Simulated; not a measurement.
Records of electronic-structure calculations.

## Stack of 1T-PtS2 under 2H-WTe2, unshifted in a perpendicular field

The cell holds 6 atoms: 2 S, 1 Pt, 2 Te and 1 W. Cell: a = 3.476 Å, b = 3.476 Å, c = 27.687 Å, α = 90.0°, β = 90.0°, γ = 120.0°. Regions: layer 1: 1T-PtS2, 3 atoms (2 S and 1 Pt); layer 2: 2H-WTe2, 3 atoms (2 Te and 1 W). Vacuum lies along c.

```xyz
6
Lattice="3.4765 0.0000 0.0000 -1.7382 3.0107 0.0000 0.0000 0.0000 27.6873" Properties=species:S:1:pos:R:3
S     1.7382    1.0036    9.0000
Pt    0.0000    0.0000   10.2497
S     0.0000    2.0072   11.4949
Te    0.0000    2.0072   15.0622
W     0.0000    0.0000   16.8752
Te    0.0000    2.0072   18.6873
```

| Item | Value |
| --- | --- |
| method | plane-wave DFT, PBEsol-D3(BJ), built-in PAW (and 4 further levels or steps) |
| program | unnamed code |
| settings of one run | cutoff 420 eV, 18×18×1 k-mesh, smearing width 0.05 eV, 2 layers, stack of 1T-PtS2 under 2H-WTe2, unshifted, PAW set soft 2 |
| cost | 13 runs, 9.6 min in all on 4 threads of Intel Xeon Platinum 8488C (Sapphire Rapids), shared host (the runs of this entry) |
| notes | The program’s warnings: xc potential rough in thin density. Semilocal functionals give gaps that are too small, and excitons are not included. The field series itself is without spin-orbit coupling. |
| gap without field | 0.471 eV |
| ionisation energy, upper face | 4.76 eV |
| electron affinity, upper face | 4.29 eV |
| step between the vacuum levels | -0.234 eV |
| equivalent conductor thickness, atoms held | 11.3 Å |
| equivalent conductor thickness, atoms relaxed | 11.3 Å |
| largest split over 2k that stays linear in k at 0.3 V/Å | 0.510 eV Å |

The induced dipole equals that of a perfect conductor 11.25 Å thick, while the outer atoms lie 9.69 Å apart; an out-of-plane ε follows only once a thickness t is chosen, by 1 − 1/ε = 11.25 Å / t. The two faces differ: the vacuum level above lies 0.23 eV lower than the one below.

[Logs are printed without paths, hosts, clocks, repeated set-up lines and the standing remarks that a program may print on its own settings, such as how far it seeks lower states.]

[Hosts, paths, dates, database ids (printed as entryN), source tags and the programs' standing remarks are cut or masked in the printed files.]

[Maps of the electrostatic potential energy from the program leave out the sawtooth potential of an applied field or a dipole correction, so their vacuum need not be flat; planar profiles and work functions include it.]
